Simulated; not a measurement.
# B2Pd (hypothetical, Fm-3m): phonons against volume, part 3 of 5

Wanted: mode Grüneisen parameters of B2Pd (hypothetical) and a free-energy fit over volumes. The crystal structure is hypothetical: it was made by swapping elements on a known structure type.

DFT PBE, scalar-relativistic, plane waves, PAW.

So far. Step 2 (A first coarse run): The start is under -17 GPa at this level and looks like a metal on this mesh. Step 5 (Tight relaxation): The residual pressure is 0.0044 GPa, small enough for phonons.

### 6. Phonons, V/V0 1

The same q-mesh and k-mesh are kept at every volume, so that much of their error can cancel in the differences.

File input.yaml:

```yaml
crystal:
  lattice:
    - [0.0, 2.5227695204, 2.5227695204]
    - [2.5227695204, 0.0, 2.5227695204]
    - [2.5227695204, 2.5227695204, 0.0]
  atoms:
    - { symbol: B, position: [0.25, 0.25, 0.25] }
    - { symbol: B, position: [0.75, 0.75, 0.75] }
    - { symbol: Pd, position: [0.0, 0.0, 0.0] }
kpoints:
  mp_grid: { grid: [16, 16, 16] }
hamiltonian:
  xc: pbe
scf:
  occupations: { method: methfessel_paxton, width: 0.15 }
output:
  eigenvalues: true
phonons:
  method: dfpt
  qmesh: [4, 4, 4]
  temperatures: { t_max: 1000, t_step: 50 }
  qpath:
    path:
      - [[0.0, 0.0, 0.0], [0.5, 0.0, 0.5], [0.625, 0.25, 0.625]]
      - [[0.375, 0.375, 0.75], [0.0, 0.0, 0.0], [0.5, 0.5, 0.5], [0.5, 0.25, 0.75], [0.5, 0.0, 0.5]]
    npoints: 10
```

Run with:

```sh
$ dft run input.yaml --threads 4 --pin off --max-ram 8192MiB --backend cpu --events-out ev --progress --plain --runs-dir out
```

Numbers of over 12 decimals in the logs are rounded to 6 here.

Output:

```text
Warning: phonons: the dynamical matrix that this run interpolates holds no multipole term above the dipole-dipole one, and a site of this crystal is no centre of inversion, so its interpolated transverse optical and acoustic branches and sound speeds can stay off near Gamma, and the density of states and the thermodynamics with them. What a run solves at a wave vector of phonons.qpoints, Gamma apart, where the deck admits one, is free of this, and under fd what a larger phonons.supercell samples
[...]
Crystal: 3 atoms, lattice volume = 32.112 Å³
Basis set: ecut = 420 eV, 609 PW (Γ), exchange–correlation on 48×48×48 points (8 copies of the dense FFT grid, shifted against one another)
Bands: 16, of which v1, the nominal top of the filled ones, is band 12 counted from 1 (11 counted from 0)
Symmetry: 48 space group operations
k-points: 145 of 4096
[...]
SCF iter   1: F=—  HF=-7282.249951 eV  |F-HF|=—  |Δ(HF+E_count)|=         —  Δρ=1.56e-2  dr2=9.58e-2  ethr=1.77e-3  ⟨swp⟩=5.3  Hψ=11107  notcnv=0
[...]
SCF iter   9: F=-7282.231297 eV  HF=-7282.231297 eV  |F-HF|=1.82e-12  |Δ(HF+E_count)|=  5.64e-11  S|Δr|=    0.00e0  Δρ=4.47e-8  dr2=3.66e-13  ethr=1.00e-12  ⟨swp⟩=6.6  Hψ=10175  notcnv=0
SCF 1 converged in 9 iterations: F = -7282.231297 eV  dr2 = 3.66e-13
[...]
SCF iter   3: F=-7282.231297 eV  HF=-7282.231297 eV  |F-HF|=9.09e-13  |Δ(HF+E_count)|=    0.00e0  S|Δr|=    0.00e0  Δρ=9.27e-8  dr2=1.02e-12  ethr=1.00e-12  ⟨swp⟩=1.0  Hψ=5220  notcnv=0
SCF 2 converged in 3 iterations: F = -7282.231297 eV  dr2 = 1.02e-12
phonons: the bands overlap, so this run is a metal and interpolates without the dipole-dipole term. If the crystal is really an insulator or semiconductor, its LO-TO splitting is missing
NSCF: frozen V_eff on 145 k-points
[...]
DFPT response loops at q = (0, 0, 0) (fractional): preconditioner auto → Kerker (q_TF=auto, 2.599 Å⁻¹) (partly filled bands, converged f_vac=0.006); β = 1.00, the filter's whole step (`scf.mixing.beta` (0.50) is not read by the response loops under this deck's `scf.mixing.preconditioner`; to damp them name `kerker` or `kerker_dos`, under which they read `scf.mixing.beta`, and type it under 1.00, their step now; both keys bind the ground state too); Broyden in place of MSR1
[...]
SCF converged after 9 iterations
[...]
Free energy (F): -7282.231297 eV
[...]
Internal energy: -7282.232285 eV  (E = F + TS)
E sigma→0 (E₀):  -7282.231544 eV
Entropy (-TS):   0.000988 eV (0.329 meV/atom)
Fermi energy:    13.912398 eV
[...]
--- Band table (eV; the first three rows and the last of 145) ---
  k-point 0: bands = [... 8 lower, 9.8498, 9.8498, 14.5270, 18.4216, 18.4216, 18.4216, 18.8835, 18.8835]
  k-point 1: bands = [... 8 lower, 9.8322, 9.8322, 14.6188, 17.9422, 18.2481, 18.2481, 18.8832, 18.8907]
  k-point 2: bands = [... 8 lower, 9.7888, 9.7888, 14.8334, 16.9195, 17.7829, 17.7829, 18.8151, 18.9206]
  k-point 144: bands = [... 8 lower, 9.5193, 10.4939, 10.4939, 10.9341, 12.9324, 18.7454, 18.7454, 20.3846]
--- Phonons (Γ-DFPT): 2 representative perturbations + reference (Σ response iterations 7) ---
  ASR residual: 2.829e-5 → 0.000e0 eV/Å²; symmetrization residual: 1.504e-6 eV/Å²
  ASR residual per site (eV/Å²): 3.13e-6 3.13e-6 2.83e-5
  Γ frequencies (cm⁻¹): 0.00 0.00 0.00 202.49 202.49 202.49 365.10 365.10 365.10
--- Phonons (arbitrary-q DFPT): 8 irreducible q on the 4×4×4 mesh ---
  q = [0.0000, 0.0000, 0.0000] (star 1, of the zone-centre solve; hermiticity 3.41e-7, symmetrization 1.00e-13): -0.00 0.00 0.00 202.49 202.49 202.49 365.10 365.10 365.10
  q = [0.0000, 0.0000, 0.2500] (star 8, 2 solved perturbations on 2176 of 4096 k-point pairs; hermiticity 5.52e-7, symmetrization 2.76e-8): -182.55 -128.27 -128.27 255.10 255.10 267.73 366.49 366.49 398.61
[...]
q = [0.0000, 0.2500, 0.2500] (star 6, 4 solved perturbations in 3616 linear systems a pass and spin channel, the states on 1160 of 4096 k-point pairs; hermiticity 2.44e-7, symmetrization 6.49e-9): -192.43 -192.43 109.90 256.09 292.56 292.56 308.58 403.48 403.48
[...]
sum rule: each row above includes the acoustic sum rule's correction from the zone centre's row sums; it moved no ω² by more than (0.28 cm⁻¹)²
  mesh force constants: q→R imaginary residual 7.02e-18; ASR residual 2.829e-5 → 0.000e0 eV/Å²; symmetrization residual 5.329e-15 eV/Å²
  interpolated dispersion: 62 rows × 9 modes
  density of states and harmonic sums: on the 24×24×24 q-mesh, interpolated from the force constants of a 4×4×4 supercell (no non-analytic term)
  largest difference from the sums on the solved wave vectors: F 1.51e-2 eV, S 2.56e-5 and C_V 1.05e-5 eV/K
  zero-point energy: 0.132367 eV/cell   skipped modes (ω ≤ 0): 1000, of them read as no rigid motion or as one in doubt: 997 (2.418e0 modes/cell left out, lowest -288.03 cm⁻¹)   left out of the sums: 2.69e-1 of the cell's modes: C_V's classical limit lies that fraction below 3 k_B per atom; for a crystal, a wire or a layer, F and S can be off by more, and a phonons.interpolated_qmesh denser along its periods is the remedy for the sampling
```

Elapsed: 6.6 min, on 4 threads of Arm Neoverse V2, shared host; peak memory 4.6 GiB.

This step gave:

- lowest frequency on the path: -288.0 cm⁻¹
- point group: m-3m
- highest frequency: 465.9 cm⁻¹

No LO-TO term. The phonon branches at the labelled points (cm⁻¹):

| point | branch 1 | branch 2 | branch 3 | branch 4 | branch 5 | branch 6 | branch 7 | branch 8 | branch 9 |
| --- | --- | --- | --- | --- | --- | --- | --- | --- | --- |
| Γ | 0 | 0 | 0 | 202 | 202 | 202 | 365 | 365 | 365 |
| halfway | -192 | -192 | 110 | 256 | 293 | 293 | 309 | 404 | 404 |
| X | -200 | -200 | 162 | 262 | 304 | 304 | 385 | 445 | 445 |
| halfway | -233 | -194 | 152 | 284 | 304 | 309 | 365 | 440 | 450 |
| U | -251 | -181 | 120 | 301 | 306 | 336 | 339 | 430 | 451 |
| jump to K | -251 | -181 | 120 | 301 | 306 | 336 | 339 | 430 | 451 |
| halfway | -171 | -140 | -116 | 281 | 287 | 289 | 341 | 402 | 403 |
| Γ | 0 | 0 | 0 | 202 | 202 | 202 | 365 | 365 | 365 |
| halfway | -183 | -128 | -128 | 255 | 255 | 268 | 366 | 366 | 399 |
| L | -123 | -123 | -121 | 317 | 343 | 343 | 369 | 369 | 432 |
| halfway | -236 | -94 | -84 | 304 | 310 | 320 | 378 | 393 | 443 |
| W | -288 | 64 | 64 | 304 | 331 | 338 | 382 | 382 | 466 |
| halfway | -260 | -163 | 144 | 296 | 308 | 319 | 355 | 432 | 456 |
| X | -200 | -200 | 162 | 262 | 304 | 304 | 385 | 445 | 445 |

The phonon branches as a text plot (rows in cm⁻¹):

```
    450 |           *********                        ************
    419 |      *****     *** ****            ********       **
    387 |   ***     ***     *** ****      ***     **********   **
    356 |****     **   *** *    *******************        ****
    325 |    **  *     *********               ****************
    293 |    ********************            ***     ************
    262 |   *  * ******          ***       ***                 **
    230 |  *                     *  **   ***
    199 |******                   ********
    167 |           ****                                       **
    136 |       ****    **                                  ***
    105 |    ***          *                                *
     73 |   *              *                             **
     42 | **
     10 |*                            **
    -21 |                   *        *                  *  *
    -52 |                         ****  *              **
    -84 | *                      *   *   *           ***
   -115 |  *                 ** *   *    *************      *
   -147 |   *                ********     *    *   *         *
   -178 |    ***        ******* ****       ****     *         *
   -209 |       ********    *                        *         **
   -241 |              *****                          **      *
   -272 |                                               ******
         Γ           X  U|K            Γ         L        W     X
```

The phonon density of states has structure finer than the step of the table below, so its rows give means over 25 cm⁻¹, whole bins alone (the curve runs from -285 to 465 cm⁻¹). Peaks (cm⁻¹: height): -185.0: 0.0204, 305.0: 0.0879, 395.0: 0.0302.

Tetrahedra on 24 24 24, mean over bins of 10 cm⁻¹. Table of phonon density of states by wavenumber; means over each step:

| wavenumber (cm⁻¹) | phonon density of states (1/cm⁻¹/cell) |
| --- | --- |
| -250 | 0.00833 |
| -225 | 0.00817 |
| -200 | 0.0124 |
| -175 | 0.0178 |
| -150 | 0.0149 |
| -125 | 0.0117 |
| -100 | 0.00783 |
| -75 | 0.00518 |
| -50 | 0.00314 |
| -25 | 0.00219 |
| 0 | 0.00193 |
| 25 | 0.00196 |
| 50 | 0.00264 |
| 75 | 0.00413 |
| 100 | 0.00513 |
| 125 | 0.00515 |
| 150 | 0.00288 |
| 175 | 3.1e-4 |
| 200 | 0.00156 |
| 225 | 0.00259 |
| 250 | 0.00561 |
| 275 | 0.0184 |
| 300 | 0.0568 |
| 325 | 0.0413 |
| 350 | 0.0220 |
| 375 | 0.0204 |
| 400 | 0.0273 |
| 425 | 0.0267 |
| 450 | 0.0160 |

The modes has structure finer than the step of the table below, so its rows give means over 25 cm⁻¹, whole bins alone (the curve runs from -297 to 489 cm⁻¹). Peaks (cm⁻¹: height): B -183.1: 0.00853, 306.2: 0.0469, 405.1: 0.0282; Pd -178.1: 0.0114, 108.5: 0.00556, 301.3: 0.0278.

Phonopy on the run's constants, 19x19x19 mesh, Gaussian sigma 5.6 cm⁻¹. Modes against wavenumber; means over each step; values in 1/cm⁻¹/cell:

| wavenumber (cm⁻¹) | B | Pd |
| --- | --- | --- |
| -275 | 0.00233 | 0.00196 |
| -250 | 0.00432 | 0.00404 |
| -225 | 0.00388 | 0.00417 |
| -200 | 0.00551 | 0.00686 |
| -175 | 0.00743 | 0.0105 |
| -150 | 0.00520 | 0.00957 |
| -125 | 0.00335 | 0.00833 |
| -100 | 0.00198 | 0.00597 |
| -75 | 0.00121 | 0.00436 |
| -50 | 6.5e-4 | 0.00267 |
| -25 | 3.2e-4 | 0.00147 |
| 0 | 1.0e-4 | 5.1e-4 |
| 25 | 3.6e-4 | 0.00182 |
| 50 | 4.1e-4 | 0.00240 |
| 75 | 5.6e-4 | 0.00398 |
| 100 | 4.5e-4 | 0.00469 |
| 125 | 2.4e-4 | 0.00499 |
| 150 | 4.2e-5 | 0.00292 |
| 175 | 1.7e-4 | 1.4e-4 |
| 200 | 0.00158 | 5.2e-5 |
| 225 | 0.00232 | 2.9e-4 |
| 250 | 0.00449 | 0.00119 |
| 275 | 0.0134 | 0.00478 |
| 300 | 0.0379 | 0.0199 |
| 325 | 0.0322 | 0.00786 |
| 350 | 0.0205 | 0.00177 |
| 375 | 0.0193 | 0.00120 |
| 400 | 0.0263 | 8.1e-4 |
| 425 | 0.0265 | 4.7e-4 |
| 450 | 0.0157 | 2.0e-4 |
| 475 | 0.00119 | 3.3e-6 |

No LO-TO term. The modes at Γ (shares of kinetic energy by element, %):

| mode | frequency (cm⁻¹) | symmetry | B % | Pd % |
| --- | --- | --- | --- | --- |
| 1 | 0.0 | T1u | 17 | 83 |
| 2 | 0.0 | T1u | 17 | 83 |
| 3 | 0.0 | T1u | 17 | 83 |
| 4 | 202.5 | T2g | 100 | 0 |
| 5 | 202.5 | T2g | 100 | 0 |
| 6 | 202.5 | T2g | 100 | 0 |
| 7 | 365.1 | T1u | 83 | 17 |
| 8 | 365.1 | T1u | 83 | 17 |
| 9 | 365.1 | T1u | 83 | 17 |

Displacements in mode 5 (202.5 cm⁻¹), the largest set to 1:
```
B1   1.00 -0.02  0.09
B2  -1.00  0.02 -0.09
Pd3  0.00  0.00  0.00
```

Displacements in mode 9 (365.1 cm⁻¹), the largest set to 1:
```
B1   1.00  0.00  0.00
B2   1.00  0.00  0.00
Pd3 -0.20  0.00  0.00
```

The lowest solved frequency is -288 cm⁻¹, so the cell is unstable here and gives no valid free energy.

### 7. A cell at another volume, V/V0 1.015

Symmetry fixes every atom, so a single point at the scaled cell gives the energy and pressure of this member.

The cell differs from the one that the last finished run ended in (a 3.568 → 3.585 Å, b 3.568 → 3.585 Å, c 3.568 → 3.585 Å).

input.yaml, the sections that differ from step 6:

```yaml
crystal:
  lattice:
    - [0.0, 2.5353208192, 2.5353208192]
    - [2.5353208192, 0.0, 2.5353208192]
    - [2.5353208192, 2.5353208192, 0.0]
  atoms:
    - { symbol: B, position: [0.25, 0.25, 0.25] }
    - { symbol: B, position: [0.75, 0.75, 0.75] }
    - { symbol: Pd, position: [0.0, 0.0, 0.0] }
output:
  forces: true
  stress: true
  eigenvalues: true
  write_density: true
  write_potential: true
  elf: true
  volumetric_format: npy
# kpoints, hamiltonian, scf: as in step 6
# phonons: removed
```

Output:

```text
[...]
Crystal: 3 atoms, lattice volume = 32.593 Å³
Basis set: ecut = 420 eV, 609 PW (Γ), exchange–correlation on 48×48×48 points (8 copies of the dense FFT grid, shifted against one another)
Bands: 16, of which v1, the nominal top of the filled ones, is band 12 counted from 1 (11 counted from 0)
Symmetry: 48 space group operations
[...]
k-points: 145 of 4096
[...]
SCF iter   1: F=—  HF=-7282.245054 eV  |F-HF|=—  |Δ(HF+E_count)|=         —  Δρ=1.54e-2  dr2=9.51e-2  ethr=1.77e-3  ⟨swp⟩=5.4  Hψ=11028  notcnv=0
[...]
SCF iter   6: F=-7282.226803 eV  HF=-7282.226803 eV  |F-HF|=2.56e-8  |Δ(HF+E_count)|=   7.02e-7  S|Δr|=    0.00e0  Δρ=8.59e-6  dr2=3.73e-8  ethr=4.17e-10  ⟨swp⟩=10.1  Hψ=15752  notcnv=0
SCF 1 converged in 6 iterations: F = -7282.226803 eV  dr2 = 3.73e-8
[...]
SCF converged after 6 iterations
[...]
Free energy (F): -7282.226803 eV
[...]
Internal energy: -7282.227698 eV  (E = F + TS)
E sigma→0 (E₀):  -7282.227027 eV
Entropy (-TS):   0.000895 eV (0.298 meV/atom)
Fermi energy:    13.632315 eV
[...]
--- Stress (GPa, compression-positive) ---
       -2.952897       0.000000      -0.000000
        0.000000      -2.952897      -0.000000
        0.000000      -0.000000      -2.952897
  P = ⅓ Tr σ = -2.9529 GPa (-29.529 kbar)
--- Band table (eV; the first three rows and the last of 145) ---
  k-point 0: bands = [... 8 lower, 9.6334, 9.6334, 14.1666, 18.1062, 18.1062, 18.1062, 18.5241, 18.5241]
  k-point 1: bands = [... 8 lower, 9.6163, 9.6163, 14.2579, 17.6109, 17.9239, 17.9239, 18.5431, 18.5431]
  k-point 2: bands = [... 8 lower, 9.5742, 9.5742, 14.4724, 16.5968, 17.4568, 17.4568, 18.4973, 18.5821]
  k-point 144: bands = [... 8 lower, 9.3032, 10.2573, 10.2573, 10.6895, 12.6596, 18.3831, 18.3831, 20.0451]
```

Run time: 1.7 s. Hardware: 4 threads; peak memory 0.35 GiB; 4.7 s of CPU time.

Numbers from this step:

```yaml
pressure: -2.953 GPa
volume_per_atom: 10.86 Å³
```

Electrostatic potential energy in the ac plane of a cell with a along [110], b along [-110] and c along [001] of the cube at fractional y = 0.000, with atoms of B and Pd within 0.2 Å of it. With pseudopotentials it is smooth inside the atoms' cores, unlike the true potential.

Ten even steps from '_' (-53 eV) to '@' (18 eV), each cell a mean:
```
__::**%%@@@@@@##==____::**%%@@@@@@##==__
--++##%%##**##%%**==--++##%%##**##%%**==
##%%%%**::..==%%%%%%##%%%%**::..==%%%%%%
@@@@@@**..__--%%@@@@@@@@@@**..__--%%@@@@
@@@@@@##==--**%%@@@@@@@@@@##==--**%%@@@@
@@@@@@@@%%%%%%@@@@@@@@@@@@@@%%%%%%@@@@@@
@@@@@@@@@@@@@@@@@@@@@@@@@@@@@@@@@@@@@@@@
@@@@@@@@@@@@@@@@@@@@@@@@@@@@@@@@@@@@@@@@
@@@@@@%%##**%%@@@@@@@@@@@@%%##**%%@@@@@@
@@@@@@##::..==%%@@@@@@@@@@##::..==%%@@@@
@@@@%%**..__--%%@@@@@@@@%%**..__--%%@@@@
**##%%##==--**%%%%****##%%##==--**%%%%**
..--##%%%%%%%%%%++::..--##%%%%%%%%%%++::
__..++%%@@@@@@##--____..++%%@@@@@@##--__
```
Columns run along a (7.2 Å; values clipped at the 3rd and 97th percentile), rows up along c (5.1 Å), edges of the conventional cell, whose origin can differ from the input's. Atoms in or near the plane, at fractional coordinates: B at (0.25, 0.25), B at (0.75, 0.25), B at (0.25, 0.75), B at (0.75, 0.75), Pd at (0.00, 0.00), Pd at (0.50, 0.00).

ELF in the ac plane of a cell with a along [110], b along [-110] and c along [001] of the cube at fractional y = 0.000, with atoms of B and Pd within 0.2 Å of it. It is the smooth field of the valence electrons, not physical close to the nuclei.

Values, 8 rows by 16 columns, each cell a mean:
```
0.48 0.42 0.38 0.57 0.58 0.46 0.38 0.46 0.48 0.42 0.38 0.57 0.58 0.46 0.38 0.46
0.31 0.34 0.60 0.35 0.21 0.57 0.43 0.30 0.31 0.34 0.60 0.35 0.21 0.57 0.43 0.30
0.13 0.26 0.46 0.35 0.31 0.47 0.34 0.15 0.13 0.26 0.46 0.35 0.31 0.47 0.34 0.15
0.02 0.08 0.28 0.50 0.54 0.37 0.14 0.03 0.02 0.08 0.28 0.50 0.54 0.37 0.14 0.03
0.04 0.11 0.33 0.53 0.56 0.41 0.18 0.05 0.04 0.11 0.33 0.53 0.56 0.41 0.18 0.05
0.17 0.31 0.50 0.27 0.17 0.46 0.40 0.20 0.17 0.31 0.50 0.27 0.17 0.46 0.40 0.20
0.39 0.35 0.56 0.46 0.36 0.61 0.40 0.36 0.39 0.35 0.56 0.46 0.36 0.61 0.40 0.36
0.42 0.44 0.34 0.50 0.55 0.38 0.39 0.46 0.42 0.44 0.34 0.50 0.55 0.38 0.39 0.46
```
Columns run along a (7.2 Å), rows up along c (5.1 Å), edges of the conventional cell, whose origin can differ from the input's. Atoms in or near the plane, at fractional coordinates: B at (0.25, 0.25), B at (0.75, 0.25), B at (0.25, 0.75), B at (0.75, 0.75), Pd at (0.00, 0.00), Pd at (0.50, 0.00).

Valence density in the ac plane of a cell with a along [110], b along [-110] and c along [001] of the cube at fractional y = 0.000, with atoms of B and Pd within 0.2 Å of it. It is the smooth field of the valence electrons, not physical close to the nuclei.

Values in e/Å³, 8 rows by 16 columns, each cell a mean:
```
 9  3  1  0  0  1  2  7  9  3  1  0  0  1  2  7
 1  1  1  1  0  1  0  1  1  1  1  1  0  1  0  1
 0  0  0  1  1  0  0  0  0  0  0  1  1  0  0  0
 0  0  0  0  0  0  0  0  0  0  0  0  0  0  0  0
 0  0  0  0  0  0  0  0  0  0  0  0  0  0  0  0
 0  0  0  1  0  0  0  0  0  0  0  1  0  0  0  0
 2  1  1  1  1  1  1  2  2  1  1  1  1  1  1  2
11  5  1  0  0  0  2  9 11  5  1  0  0  0  2  9
```
Columns run along a (7.2 Å), rows up along c (5.1 Å), edges of the conventional cell, whose origin can differ from the input's. Atoms in or near the plane, at fractional coordinates: B at (0.25, 0.25), B at (0.75, 0.25), B at (0.25, 0.75), B at (0.75, 0.75), Pd at (0.00, 0.00), Pd at (0.50, 0.00).

(Part 3 of 5 ends here.)

[Logs are printed without paths, hosts, clocks, repeated set-up lines and the standing remarks that a program may print on its own settings, such as how far it seeks lower states.]

[Hosts, paths, dates, database ids (printed as entryN), source tags and the programs' standing remarks are cut or masked in the printed files.]

[A step with changed settings may run another functional than the one named; its input shows which.]

[Of the runs on displaced cells, only some may be shown.]
